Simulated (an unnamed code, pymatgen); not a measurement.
**An unknown phase: cell and symmetry from its lines**

The list is the powder pattern of one crystalline phase, taken with Cu Kα (mean) X-rays, λ = 1.54184 Å. It contains Mo, Br and N. Its calculated density is 5.56 g/cm³.

The pattern is calculated, not measured: kinematic powder X-ray diffraction, neutral independent atoms without anomalous dispersion, Lorentz-polarisation factor of an unpolarised beam without monochromator (pymatgen; isotropic B of 1.22 Å² (Mo), 1.23 Å² (Br) and 1.48 Å² (N)). In this Laue class inequivalent planes fall at the same angle; a line is named by one strong member, which may differ between radiations. Listed are lines of intensity 0.1 or more between 10° and 60°.

```
2θ (°)   d (Å)      I
16.655  5.3229   26.4
25.095  3.5486    0.2
29.536  3.0243    0.3
29.940  2.9845    1.3
31.508  2.8394  100.0
32.640  2.7435    2.3
33.676  2.6614    4.8
35.501  2.5287   23.8
37.191  2.4176   25.3
41.003  2.2012   15.9
42.456  2.1291   13.3
43.097  2.0990   26.4
47.603  1.9103    5.5
49.999  1.8242    3.5
52.147  1.7540   29.3
52.904  1.7306    4.8
55.049  1.6682    0.7
55.132  1.6659    5.7
57.695  1.5978    6.9
```

Q: What are the crystal system, the lattice parameters and the possible space groups?

A cell with hexagonal axes accounts for every line: 1/d² = 4(h² + hk + k²)/(3a²) + l²/c². Least squares over the listed lines gives 4/(3a²) = 0.108349 and 1/c² = 0.000980 Å⁻².

```
2θ (°)  1/d² obs     hkl  1/d² calc
16.655   0.03529     006    0.03530
25.095   0.07941     009    0.07941
29.536   0.10933     101    0.10933
29.940   0.11227     012    0.11227
31.508   0.12404     104    0.12404
32.640   0.13286     015    0.13286
33.676   0.14118  0 0 12    0.14118
35.501   0.15639     107    0.15639
37.191   0.17110     018    0.17110
41.003   0.20639  1 0 10    0.20639
42.456   0.22059  0 0 15    0.22060
43.097   0.22698  0 1 11    0.22698
47.603   0.27404  1 0 13    0.27404
49.999   0.30051  0 1 14    0.30051
52.147   0.32505     110    0.32505
52.904   0.33387     113    0.33387
55.049   0.35934  1 0 16    0.35934
55.132   0.36034     116    0.36034
57.695   0.39169  0 1 17    0.39169
```

Cell: a = 3.5080 Å, c = 31.9369 Å; volume 340.4 Å³.

All indices obey -h+k+l=3n, so the lattice is rhombohedrally centred (R). The space group sets no further condition on zones or rows. Absences alone leave R3, R-3, R32, R3m and R-3m; intensities must choose among them.

The cell's mass is ρV/1.6605 = 1139 u, which 6 × MoBrN (189.85 u each) matches.

Structure used (MoBrN, R-3m (no. 166)):

```
site  atom    x    y       z
  6c    Mo  1/3  2/3  0.7914
  6c    Br  2/3  1/3  0.7354
  6c     N  1/3  2/3  0.8602
```

A made-up structure: cell and coordinates come from a PBE relaxation of a made-up starting structure. For this simulation it was changed by hand, without relaxation: the Mo site 1 is moved by 0.1483 Å.

Measured cost of the runs behind these results (MoBrN), all on 4 threads of Arm Neoverse V2, shared host:

| program | run | level | atoms | k-mesh | cutoff | wall time |
| --- | --- | --- | --- | --- | --- | --- |
| pymatgen | X-ray powder pattern | – | – | – | – | 1.3 s |
| unnamed code | cell relaxation | PBE | 6 | 8×8×8 | 420 eV | 37 s |

[Logs are printed without paths, hosts, clocks, repeated set-up lines and the standing remarks that a program may print on its own settings, such as how far it seeks lower states.]

[A formula made up here can match a known compound.]
